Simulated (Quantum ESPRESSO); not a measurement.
# Voltage at the next charge: Re(0001), 4 layers, one monolayer of S on fcc sites against an electrode

Method. Quantum ESPRESSO 7.5, PBE, GBRV ultrasoft; ESM with bc3, a metal electrode 7.09 Å above the top atoms; cell area 6.597 Å²; ions fixed. V is the potential energy of an electron at the electrode over the slab's Fermi level, divided by e, so that it equals the work function at zero charge; positive charge removes electrons.

| charge (e a cell) | V (V) |
| --- | --- |
| 0 | 4.320 |
| 0.0099 | 5.943 |
| 0.0198 | 7.572 |

**Question.** What is V at a charge of 0.0396 e, and what capacitance do the rows imply?

By hand: The last two rows give dV/dq = (7.572 − 5.943)/(0.0198 − 0.0099) = 164.5 V/e, so C = 1602/(6.597 × 164.5) = 1.48 µF/cm², an effective gap of 8.854/1.48 = 6.00 Å. At constant C, V = 7.572 + 164.5 × 0.0198 = 10.83 V.

What the calculation gave: V = 10.852 V; the estimate misses by −0.02 V, 0.7 % of the step. Over the three intervals C goes 1.48, 1.48 and 1.47 µF/cm².

Caveats: Vacuum fills the gap; a dielectric or electrolyte would change C. The slab is thin.

Wall times in the study that this comes from, which may hold more runs than are used here (Quantum ESPRESSO's pw.x, SCF, PBE, Re4S, 5 atoms, k-mesh 12×12×1, cutoff 40 Ry): 4 runs, 1.7 to 2 min each, on 4 MPI ranks of Arm Neoverse V1, shared host.
